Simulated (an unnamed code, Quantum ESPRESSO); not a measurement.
# Ti2CS2 MXene, 1 layer: capacitance across a vacuum gap, part 5 of 6

How does the Fermi level of Ti2CS2 MXene, 1 layer move as charge is added against a counter-electrode?

Quantum ESPRESSO 7.5; plane-wave DFT, PBEsol, GBRV ultrasoft pseudopotentials; geometry by the unnamed code with PAW datasets.

So far. Step 8 (Ground state: charge 0.0499 e): The electrode's potential over the Fermi level goes from 9.392 to 12.582 eV, the far face's from 6.214 to 6.219 eV. Step 8 (Ground state: charge 0.0499 e): Gauss's law asks for a slope of 180.95 q/A = 1.020 eV/Å in the gap; the run gives 1.018.

### Step 10. SCF with pw.x: between two electrodes with a field of -0.004 Ry/bohr

bc2 puts electrodes at both ends of the cell; esm_efield times the cell length sets the bias between them, and the slab stays neutral.

The input, bc2.in:

```
&control
  prefix = 'bc2'
  outdir = './out'
  pseudo_dir = './pseudo'
  calculation = 'scf'
  tprnfor = .true.
/
&system
  ibrav = 0
  nat = 5
  ntyp = 3
  ecutwfc = 40
  ecutrho = 200
  occupations = 'smearing'
  smearing = 'fd'
  degauss = 0.004
  assume_isolated = 'esm'
  esm_bc = 'bc2'
  esm_efield = -0.004
/
&electrons
  conv_thr = 1e-07
  mixing_beta = 0.4
  electron_maxstep = 120
  mixing_mode = 'local-TF'
/
ATOMIC_SPECIES
  S   32.0600  s_pbesol_v1.4.uspp.F.UPF
  Ti  47.8670  ti_pbesol_v1.4.uspp.F.UPF
  C   12.0110  c_pbesol_v1.2.uspp.F.UPF
CELL_PARAMETERS angstrom
  3.19745650607631 0.00000000000000 0.00000000000000
  -1.59872825303815 2.76907856175791 0.00000000000000
  0.00000000000000 0.00000000000000 21.90849201660000
ATOMIC_POSITIONS crystal
  S   0.333333333333 0.666666666667 -0.125916128183
  Ti  0.666666666667 0.333333333333 -0.055497592256
  C   -0.000000000000 -0.000000000000 -0.000000028215
  Ti  0.333333333333 0.666666666667 0.055497566351
  S   0.666666666667 0.333333333333 0.125916128183
K_POINTS automatic
  24 24 1 0 0 0
```

Started as:

```
$ OMP_NUM_THREADS=1 mpirun -n 4 pw.x -nk 4 -in bc2.in > bc2.out
```

The log of the run:

```text
[banner, memory and clock lines left out]
Program PWSCF v.7.5 starts
[citation notice left out]

[...]
Message from routine setup:
[...]
bravais-lattice index     =            0
     lattice parameter (alat)  =       6.0423  a.u.
     unit-cell volume          =    1309.0282 (a.u.)^3
     number of atoms/cell      =            5
     number of atomic types    =            3
     number of electrons       =        40.00
     number of Kohn-Sham states=           24
     kinetic-energy cutoff     =      40.0000  Ry
     charge density cutoff     =     200.0000  Ry
     scf convergence threshold =      1.0E-07
     mixing beta               =       0.4000
     number of iterations used =            8  local-TF  mixing
     Exchange-correlation= SLA  PW   PSX  PSC
                           (   1   4  10   8   0   0   0)

     Effective Screening Medium Method
     Boundary Conditions: Metal-Slab-Metal
     total charge in unit cell        =   0.0000
     field strength                   =  -0.0040 Ry/a.u.
     grid points for fit at edges     =        4

[...]
PseudoPot. # 1 for S  read from file:
     ./pseudo/s_pbesol_v1.4.uspp.F.UPF
     Pseudo is Ultrasoft + core correction, Zval =  6.0
     Generated by new atomic code, or converted to UPF format
     Using radial grid of  907 points,  6 beta functions with:
                l(1) =   0
                l(2) =   0
                l(3) =   1
                l(4) =   1
                l(5) =   2
                l(6) =   2
     Q(r) pseudized with  8 coefficients,  rinner =    1.300   1.300   1.300
                                                       1.300   1.300

     PseudoPot. # 2 for Ti read from file:
     ./pseudo/ti_pbesol_v1.4.uspp.F.UPF
     Pseudo is Ultrasoft + core correction, Zval = 12.0
     Generated by new atomic code, or converted to UPF format
     Using radial grid of  851 points,  6 beta functions with:
                l(1) =   0
                l(2) =   0
                l(3) =   1
                l(4) =   1
                l(5) =   2
                l(6) =   2
     Q(r) pseudized with  6 coefficients,  rinner =    1.000   1.000   1.000
                                                       1.000   1.000

     PseudoPot. # 3 for C  read from file:
     ./pseudo/c_pbesol_v1.2.uspp.F.UPF
     Pseudo is Ultrasoft + core correction, Zval =  4.0
     Generated by new atomic code, or converted to UPF format
     Using radial grid of  721 points,  4 beta functions with:
                l(1) =   0
                l(2) =   0
                l(3) =   1
                l(4) =   1
     Q(r) pseudized with  8 coefficients,  rinner =    1.100   1.100   1.100

     atomic species   valence    mass     pseudopotential
     S                 6.00    32.06000     S ( 1.00)
     Ti               12.00    47.86700     Ti( 1.00)
     C                 4.00    12.01100     C ( 1.00)

      6 Sym. Ops. (no inversion) found

[...]
number of k points=    61  Fermi-Dirac smearing, width (Ry)=  0.0040
[...]
Dense  grid:    62569 G-vectors     FFT dimensions: (  27,  27, 192)

     Smooth grid:    44591 G-vectors     FFT dimensions: (  25,  25, 180)

     Check: negative core charge=   -0.000002

     Initial potential from superposition of free atoms

     starting charge      37.9998, renormalised to      40.0000

     negative rho (up, down):  6.121E-03 0.000E+00
     Starting wfcs are   32 randomized atomic wfcs

     Self-consistent Calculation

     iteration #  1     ecut=    40.00 Ry     beta= 0.40
     Davidson diagonalization with overlap
     ethr =  1.00E-02,  avg # of iterations =  4.0

     negative rho (up, down):  3.381E-03 0.000E+00

     total energy              =    -298.07609522 Ry
     estimated scf accuracy    <       4.46417322 Ry

     iteration #  2     ecut=    40.00 Ry     beta= 0.40
[...]
negative rho (up, down):  1.717E-03 0.000E+00

[...]
total energy              =    -297.35514716 Ry
     estimated scf accuracy    <       2.57746014 Ry

     iteration #  3     ecut=    40.00 Ry     beta= 0.40
[...]
negative rho (up, down):  1.722E-03 0.000E+00

[...]
total energy              =    -298.13498931 Ry
     estimated scf accuracy    <       0.98066000 Ry

     iteration #  4     ecut=    40.00 Ry     beta= 0.40
[...]
negative rho (up, down):  1.851E-03 0.000E+00

[...]
total energy              =    -298.25269184 Ry
     estimated scf accuracy    <       0.77462954 Ry

     iteration #  5     ecut=    40.00 Ry     beta= 0.40
[...]
negative rho (up, down):  2.488E-03 0.000E+00

[...]
total energy              =    -297.98257396 Ry
     estimated scf accuracy    <       0.57365134 Ry

     iteration #  6     ecut=    40.00 Ry     beta= 0.40
[...]
negative rho (up, down):  2.389E-03 0.000E+00

[...]
total energy              =    -298.15828456 Ry
     estimated scf accuracy    <       0.31356685 Ry

[...]
iteration # 24     ecut=    40.00 Ry     beta= 0.40
[...]
c_bands:  1 eigenvalues not converged
     c_bands:  1 eigenvalues not converged
     c_bands:  1 eigenvalues not converged
     c_bands:  1 eigenvalues not converged
     c_bands:  1 eigenvalues not converged
     c_bands:  1 eigenvalues not converged
[...]
negative rho (up, down):  5.178E-03 0.000E+00

[...]
total energy              =    -298.19650294 Ry
     estimated scf accuracy    <       0.00000268 Ry

     iteration # 25     ecut=    40.00 Ry     beta= 0.40
[...]
negative rho (up, down):  5.135E-03 0.000E+00

[...]
total energy              =    -298.19648139 Ry
     estimated scf accuracy    <       0.00000110 Ry

     iteration # 26     ecut=    40.00 Ry     beta= 0.40
[...]
negative rho (up, down):  5.205E-03 0.000E+00

[...]
total energy              =    -298.19644102 Ry
     estimated scf accuracy    <       0.00000037 Ry

     iteration # 27     ecut=    40.00 Ry     beta= 0.40
[...]
negative rho (up, down):  5.222E-03 0.000E+00

[...]
End of self-consistent calculation

          k = 0.0000 0.0000 0.0000 (  5531 PWs)   bands (ev):

   -63.8240 -63.7856 -40.3040 -40.0758 -40.0758 -40.0709 -40.0438 -40.0438
   -20.5269 -20.2708 -17.6365 -12.3115 -10.1265  -9.7718  -9.7718  -8.0643
    -8.0643  -8.0037  -6.4717  -6.4717  -6.2472  -6.1319  -6.1319  -5.2623

          k = 0.0000 0.0481 0.0000 (  5525 PWs)   bands (ev):

   -63.8234 -63.7852 -40.3026 -40.0861 -40.0772 -40.0652 -40.0476 -40.0443
   -20.5023 -20.2508 -17.6259 -12.2795 -10.2367  -9.7612  -9.6704  -8.3374
    -8.0675  -7.8204  -6.7239  -6.6564  -6.3280  -5.9816  -5.9276  -5.2456

[...]
the Fermi energy is    -7.3349 ev

!    total energy              =    -298.19645014 Ry
     estimated scf accuracy    <       0.00000005 Ry
     smearing contrib. (-TS)   =      -0.00088734 Ry
     internal energy E=F+TS    =    -298.19556280 Ry

     The total energy is F=E-TS. E is the sum of the following terms:
     one-electron contribution =  -10698.65203108 Ry
     hartree contribution      =    5339.53535577 Ry
     xc contribution           =     -56.03150028 Ry
     ewald contribution        =    5116.95261279 Ry

     convergence has been achieved in  27 iterations

     negative rho (up, down):  5.222E-03 0.000E+00

     Forces acting on atoms (cartesian axes, Ry/au):

     atom    1 type  1   force =     0.00000000   -0.00000000    0.01087125
     atom    2 type  2   force =     0.00000000    0.00000000    0.00250073
     atom    3 type  3   force =     0.00000000    0.00000000   -0.00068506
     atom    4 type  2   force =     0.00000000   -0.00000000   -0.00127514
     atom    5 type  1   force =     0.00000000    0.00000000   -0.01145391

     Total force =     0.016054     Total SCF correction =     0.001100

[...]
```

Numbers from this step:

| Quantity | Value |
| --- | --- |
| Fermi energy | -7.335 eV |
| slope of the potential below | 0.1564 eV/Å |
| vacuum line at the lower end of the cell, over the Fermi level | 5.082 eV |
| slope of the potential above | 0.1564 eV/Å |
| vacuum line at the upper end of the cell, over the Fermi level | 7.335 eV |

The potential energy, planar mean oscillates, so the rows of the table below give means over windows of 1 Å about each position, cut where the curve ends. Its maxima inside the range that stand out by 2 % of the span (Å: eV): -4.9: 5.97, -2.0: -4.32, -0.5: -5.83, 0.5: -5.83, 2.0: -4.30. Its minima: -2.7: -12.8, -1.3: -15.9, 0.0: -8.20, 1.3: -15.9, 2.7: -12.7.

Electrostatic potential energy of an electron; zero at the Fermi level. Table of potential energy, planar mean by z; means over each step:

```csv
z (Å),"potential energy, planar mean (eV)"
-10,5.23
-9,5.39
-8,5.54
-7,5.70
-6,5.85
-5,5.95
-4,4.67
-3,-7.87
-2,-7.37
-1,-12.3
0,-6.95
1,-12.2
2,-7.35
3,-7.84
4,4.81
5,6.35
6,6.56
7,6.72
8,6.87
9,7.03
10,7.19
```

The set field of -0.103 V/Å over 21.9 Å is a bias of 2.25 V; the two ends of the cell differ by 2.25 eV. The slope in the vacuum is 0.156 eV/Å in size, more than the set field, because the slab carries little of the drop.

### Step 11. Ground state, with nosym = True

How much does a setting matter? One run is repeated with a change.

The input, q3.w0.in:

```
&control
  prefix = 'q3.w0'
  outdir = './out'
  pseudo_dir = './pseudo'
  calculation = 'scf'
  tprnfor = .true.
/
&system
  ibrav = 0
  nat = 5
  ntyp = 3
  ecutwfc = 40
  ecutrho = 200
  occupations = 'smearing'
  smearing = 'fd'
  degauss = 0.004
  assume_isolated = 'esm'
  esm_bc = 'bc3'
  tot_charge = 0.0125
  nosym = .true.
/
&electrons
  conv_thr = 1e-08
  mixing_beta = 0.4
  electron_maxstep = 120
  mixing_mode = 'local-TF'
/
ATOMIC_SPECIES
  S   32.0600  s_pbesol_v1.4.uspp.F.UPF
  Ti  47.8670  ti_pbesol_v1.4.uspp.F.UPF
  C   12.0110  c_pbesol_v1.2.uspp.F.UPF
CELL_PARAMETERS angstrom
  3.19745650607631 0.00000000000000 0.00000000000000
  -1.59872825303815 2.76907856175791 0.00000000000000
  0.00000000000000 0.00000000000000 21.90849201660000
ATOMIC_POSITIONS crystal
  S   0.333333333333 0.666666666667 -0.080271726951
  Ti  0.666666666667 0.333333333333 -0.009853191024
  C   -0.000000000000 -0.000000000000 0.045644373018
  Ti  0.333333333333 0.666666666667 0.101141967583
  S   0.666666666667 0.333333333333 0.171560529416
K_POINTS automatic
  24 24 1 0 0 0
```

Started as:

```
$ OMP_NUM_THREADS=1 mpirun -n 4 pw.x -nk 4 -in q3.w0.in > q3.w0.out
```

The log of the run:

```text
[banner, memory and clock lines left out]
Program PWSCF v.7.5 starts
[citation notice left out]

[...]
bravais-lattice index     =            0
     lattice parameter (alat)  =       6.0423  a.u.
     unit-cell volume          =    1309.0282 (a.u.)^3
     number of atoms/cell      =            5
     number of atomic types    =            3
     number of electrons       =        39.99
     number of Kohn-Sham states=           24
     kinetic-energy cutoff     =      40.0000  Ry
     charge density cutoff     =     200.0000  Ry
     scf convergence threshold =      1.0E-08
     mixing beta               =       0.4000
     number of iterations used =            8  local-TF  mixing
     Exchange-correlation= SLA  PW   PSX  PSC
                           (   1   4  10   8   0   0   0)

     Effective Screening Medium Method
     Boundary Conditions: Vacuum-Slab-Metal
     total charge in unit cell        =   0.0125
     grid points for fit at edges     =        4

[...]
PseudoPot. # 1 for S  read from file:
     ./pseudo/s_pbesol_v1.4.uspp.F.UPF
     Pseudo is Ultrasoft + core correction, Zval =  6.0
     Generated by new atomic code, or converted to UPF format
     Using radial grid of  907 points,  6 beta functions with:
                l(1) =   0
                l(2) =   0
                l(3) =   1
                l(4) =   1
                l(5) =   2
                l(6) =   2
     Q(r) pseudized with  8 coefficients,  rinner =    1.300   1.300   1.300
                                                       1.300   1.300

     PseudoPot. # 2 for Ti read from file:
     ./pseudo/ti_pbesol_v1.4.uspp.F.UPF
     Pseudo is Ultrasoft + core correction, Zval = 12.0
     Generated by new atomic code, or converted to UPF format
     Using radial grid of  851 points,  6 beta functions with:
                l(1) =   0
                l(2) =   0
                l(3) =   1
                l(4) =   1
                l(5) =   2
                l(6) =   2
     Q(r) pseudized with  6 coefficients,  rinner =    1.000   1.000   1.000
                                                       1.000   1.000

     PseudoPot. # 3 for C  read from file:
     ./pseudo/c_pbesol_v1.2.uspp.F.UPF
     Pseudo is Ultrasoft + core correction, Zval =  4.0
     Generated by new atomic code, or converted to UPF format
     Using radial grid of  721 points,  4 beta functions with:
                l(1) =   0
                l(2) =   0
                l(3) =   1
                l(4) =   1
     Q(r) pseudized with  8 coefficients,  rinner =    1.100   1.100   1.100

     atomic species   valence    mass     pseudopotential
     S                 6.00    32.06000     S ( 1.00)
     Ti               12.00    47.86700     Ti( 1.00)
     C                 4.00    12.01100     C ( 1.00)

     No symmetry found

[...]
number of k points=   290  Fermi-Dirac smearing, width (Ry)=  0.0040

     Number of k-points >= 100: set verbosity='high' to print them.

     Dense  grid:    62569 G-vectors     FFT dimensions: (  27,  27, 192)

     Smooth grid:    44591 G-vectors     FFT dimensions: (  25,  25, 180)

     Check: negative core charge=   -0.000002

     Initial potential from superposition of free atoms

     starting charge      37.9998, renormalised to      39.9875

     negative rho (up, down):  6.536E-03 0.000E+00
     Starting wfcs are   32 randomized atomic wfcs

     Self-consistent Calculation

     iteration #  1     ecut=    40.00 Ry     beta= 0.40
     Davidson diagonalization with overlap
     ethr =  1.00E-02,  avg # of iterations =  3.9

     negative rho (up, down):  3.702E-03 0.000E+00

     total energy              =    -298.06768869 Ry
     estimated scf accuracy    <       5.02995714 Ry

     iteration #  2     ecut=    40.00 Ry     beta= 0.40
[...]
negative rho (up, down):  1.904E-03 0.000E+00

[...]
total energy              =    -297.37631567 Ry
     estimated scf accuracy    <       2.77313351 Ry

     iteration #  3     ecut=    40.00 Ry     beta= 0.40
[...]
negative rho (up, down):  1.861E-03 0.000E+00

[...]
total energy              =    -298.02717773 Ry
     estimated scf accuracy    <       0.68848054 Ry

     iteration #  4     ecut=    40.00 Ry     beta= 0.40
[...]
negative rho (up, down):  2.086E-03 0.000E+00

[...]
total energy              =    -298.29468777 Ry
     estimated scf accuracy    <       0.66483995 Ry

     iteration #  5     ecut=    40.00 Ry     beta= 0.40
[...]
negative rho (up, down):  3.293E-03 0.000E+00

[...]
total energy              =    -298.01080735 Ry
     estimated scf accuracy    <       0.48784304 Ry

     iteration #  6     ecut=    40.00 Ry     beta= 0.40
[...]
negative rho (up, down):  2.865E-03 0.000E+00

[...]
total energy              =    -298.13547490 Ry
     estimated scf accuracy    <       0.74196309 Ry

[...]
iteration # 45     ecut=    40.00 Ry     beta= 0.40
[...]
c_bands:  1 eigenvalues not converged
[...]
negative rho (up, down):  5.754E-03 0.000E+00

[...]
total energy              =    -298.18968932 Ry
     estimated scf accuracy    <       0.00000003 Ry

     iteration # 46     ecut=    40.00 Ry     beta= 0.40
[...]
c_bands:  1 eigenvalues not converged
     c_bands:  1 eigenvalues not converged
[...]
negative rho (up, down):  5.749E-03 0.000E+00

[...]
total energy              =    -298.18969231 Ry
     estimated scf accuracy    <       0.00000006 Ry

     iteration # 47     ecut=    40.00 Ry     beta= 0.40
[...]
negative rho (up, down):  5.741E-03 0.000E+00

[...]
total energy              =    -298.18969078 Ry
     estimated scf accuracy    <       0.00000001 Ry

     iteration # 48     ecut=    40.00 Ry     beta= 0.40
[...]
negative rho (up, down):  5.737E-03 0.000E+00

[...]
End of self-consistent calculation

     Number of k-points >= 100: set verbosity='high' to print the bands.

     the Fermi energy is    -7.7961 ev

!    total energy              =    -298.18969501 Ry
     estimated scf accuracy    <          3.3E-09 Ry
     smearing contrib. (-TS)   =      -0.00089845 Ry
     internal energy E=F+TS    =    -298.18879656 Ry

     The total energy is F=E-TS. E is the sum of the following terms:
     one-electron contribution =  -21450.89246694 Ry
     hartree contribution      =   10714.98996908 Ry
     xc contribution           =     -56.02382379 Ry
     ewald contribution        =   10493.73752510 Ry

     convergence has been achieved in  48 iterations

     negative rho (up, down):  5.737E-03 0.000E+00

     Forces acting on atoms (cartesian axes, Ry/au):

     atom    1 type  1   force =    -0.00000015   -0.00000011    0.01116452
     atom    2 type  2   force =    -0.00000009    0.00000023    0.00178490
     atom    3 type  3   force =     0.00000004   -0.00000015   -0.00054051
     atom    4 type  2   force =    -0.00000000   -0.00000005   -0.00070755
     atom    5 type  1   force =     0.00000021    0.00000008   -0.01172073

     Total force =     0.016310     Total SCF correction =     0.000122

[...]
```

Beside the run it was changed from:

```csv
quantity,this run,unchanged run,difference
"vacuum line at the upper end of the cell, over the Fermi level (eV)",7.796,7.796,-2.0e-4
"vacuum line at the lower end of the cell, over the Fermi level (eV)",6.210,6.207,0.0024
SCF iterations,48,49,
```

This run starts from superposed atoms, the unchanged one from a saved density, so their iteration counts don't compare.

Levels move by up to 2 meV, which is small.

(Continued in part 6 of 6.)

[Logs are printed without paths, hosts, clocks, repeated set-up lines and the standing remarks that a program may print on its own settings, such as how far it seeks lower states.]

[Hosts, paths, dates, database ids (printed as entryN), source tags and the programs' standing remarks are cut or masked in the printed files.]

[Maps of the electrostatic potential energy from the unnamed code leave out the sawtooth potential of an applied field or a dipole correction, so their vacuum need not be flat; planar profiles and work functions include it.]
